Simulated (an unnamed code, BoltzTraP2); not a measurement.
System: CO2 (invented, CdI2 type), space group P-3m1.

```
C O
1.0
     2.34499    0.00000    0.00000
    -1.17249    2.03082    0.00000
     0.00000    0.00000    5.47061
C O
1 2
Direct
  0.00000 0.00000 0.00000
  0.33333 0.66667 0.15981
  0.66667 0.33333 0.84019
```

Computed with the unnamed code: DFT PBEsol, scalar-relativistic, plane waves, PAW. Run with cutoff 420 eV, 12×12×6 k-mesh, Gaussian occupations, smearing width 0.01 eV, band mesh 21×21×8. Semilocal functionals usually give gaps that are too small, and light masses that are too light along with them. The structure was built on a prototype and is not known to exist; its stability against other structures was not tested.

**Question.** Give the electronic bands at this level of theory.

The 16 valence electrons fill 8 bands exactly, which allows a gap. The path shows an indirect gap of 4.78 eV (valence top between Γ and M, conduction bottom at M). The least direct gap is 5.22 eV.

Electronic bands along the path, in eV, zero at the Fermi level of the run; v1 is the highest filled band, c1 the lowest empty one:

```tsv
point	v4	v3	v2	v1	c1	c2	c3	c4
Γ	-4.09	-3.47	-2.86	-2.86	3.99	4.03	4.86	4.86
halfway	-6.60	-5.95	-3.06	-2.44	3.43	5.95	6.48	7.55
M	-8.00	-5.67	-3.07	-2.83	2.39	5.92	7.59	9.13
halfway	-9.36	-6.63	-3.57	-2.80	3.73	7.32	7.42	8.96
K	-9.61	-9.35	-3.15	-3.15	4.54	8.17	8.17	8.33
halfway	-7.88	-5.01	-3.98	-2.63	4.29	5.80	7.24	7.64
Γ	-4.09	-3.47	-2.86	-2.86	3.99	4.03	4.86	4.86
halfway	-4.09	-3.69	-2.86	-2.86	3.98	4.27	4.86	4.86
A	-4.09	-3.90	-2.86	-2.86	3.98	4.52	4.86	4.86
halfway	-6.60	-5.88	-3.30	-2.45	3.45	6.09	6.48	7.75
L	-8.00	-5.61	-3.08	-2.83	2.41	6.00	7.60	8.78
halfway	-9.37	-6.62	-3.52	-2.78	3.75	7.34	7.38	8.73
H	-9.63	-9.36	-3.10	-3.10	4.62	8.05	8.05	8.29
halfway	-7.78	-5.03	-3.92	-2.81	4.30	5.73	7.14	8.11
A	-4.09	-3.90	-2.86	-2.86	3.98	4.52	4.86	4.86
jump to L	-8.00	-5.61	-3.08	-2.83	2.41	6.00	7.60	8.78
halfway	-8.00	-5.64	-3.07	-2.83	2.40	5.96	7.60	8.95
M	-8.00	-5.67	-3.07	-2.83	2.39	5.92	7.59	9.13
jump to H	-9.63	-9.36	-3.10	-3.10	4.62	8.05	8.05	8.29
halfway	-9.62	-9.35	-3.13	-3.13	4.58	8.11	8.11	8.31
K	-9.61	-9.35	-3.15	-3.15	4.54	8.17	8.17	8.33
```

The electronic bands as a text plot (rows in eV, shown from -10.4 to 4.9 only):

```
    4.5 |+++         ++++++++++++++++          ++++++++++++   +++
    3.9 |+  +       +           ++++ ++       +           +
    3.3 |    ++    +                   ++    +
    2.6 |      ++++                      ++++              +++
    2.0 |
    1.4 |
    0.7 |
    0.1 |
   -0.5 |
   -1.2 |
   -1.8 |
   -2.4 | ******        ****  **    ******       ****    *
   -3.1 |***************    *********  **********    ************
   -3.7 |***       *** *   * **********       ** *** *  ***
   -4.4 |**             *** *   *****               * **  *
   -5.0 | ***              *  **    ***              *   *
   -5.6 |   *   ***                   **  ***              ***
   -6.3 |  * ***   *      *  *       *  **   *      *   *
   -6.9 |    **                        **     *
   -7.5 |      *    *   **  *            *         * ***
   -8.2 |   *   **   * ******         **  ***  * **** **   ***
   -8.8 |    **   **   *                *    *  ***
   -9.4 |           * *    *                  *      *        ***
  -10.1 |      *     *                   *     **
         Γ       M    K         Γ  A       L    H        A|LM|H K
```

Measured cost of this study's runs, whether or not they are used above (CO2, 3 atoms), all on 2 threads of Arm Neoverse V1, shared host:

| program | run | level | k-mesh | cutoff | dense mesh | runs | wall time |
| --- | --- | --- | --- | --- | --- | --- | --- |
| unnamed code | SCF | PBEsol | 9×9×4 to 12×12×6 | 420 eV | – | 4 | 0.54 to 2.3 s each |
| unnamed code | cell relaxation | PBEsol | 9×9×4 to 12×12×6 | 420 eV | – | 3 | 8 to 40 s each |
| unnamed code | SCF, dense-mesh levels and bands, from a saved state | PBEsol | 12×12×6 | 420 eV | 18×18×8 to 21×21×8 | 2 | 3.5 to 4.2 s each |
| unnamed code | SCF and states at listed k-points, from a saved state | PBEsol | 12×12×6 | 420 eV | – | 3 | 1.7 to 2.4 s each |
| BoltzTraP2 | BoltzTraP2 interpolation and integration | PBEsol | – | – | 21×21×8 | 1 | 8.4 s |
| unnamed code | relaxation of atoms and states at listed k-points | PBEsol | 9×9×4 | 420 eV | – | 6 | 2.4 to 5.8 s each |
| unnamed code | DFPT phonons | PBEsol | 12×12×6 | 420 eV | – | 1 | 57 s |
| unnamed code | SCF | r2SCAN | 12×12×6 | 500 eV | – | 1 | 2.8 s |
| unnamed code | SCF, dense-mesh levels and bands, from a saved state | r2SCAN | 12×12×6 | 500 eV | 21×21×8 | 1 | 6.9 s |
| unnamed code | SCF and states at listed k-points, from a saved state | r2SCAN | 12×12×6 | 500 eV | – | 3 | 2.9 to 4.1 s each |
| BoltzTraP2 | BoltzTraP2 interpolation and integration | r2SCAN | – | – | 21×21×8 | 1 | 8.3 s |
| unnamed code | SCF, dense-mesh levels and bands, from a saved state (altered settings) | PBEsol | 12×12×6 | 200 eV to 420 eV | 6×6×2 to 21×21×8 | 2 | 1.7 to 2.2 s each |
| unnamed code | SCF (altered settings) | PBEsol | 12×12×6 | 200 eV | – | 1 | 0.93 s |
| unnamed code | SCF and states at listed k-points, from a saved state (altered settings) | PBEsol | 12×12×6 | 200 eV | – | 3 | 1 to 1.5 s each |

[Launcher and loader lines and one remark on files are left out of these logs.]

[Logs are printed without paths, hosts, clocks, repeated set-up lines and the standing remarks that a program may print on its own settings, such as how far it seeks lower states.]

[Hosts, paths, dates, database ids (printed as entryN), source tags and the programs' standing remarks are cut or masked in the printed files.]
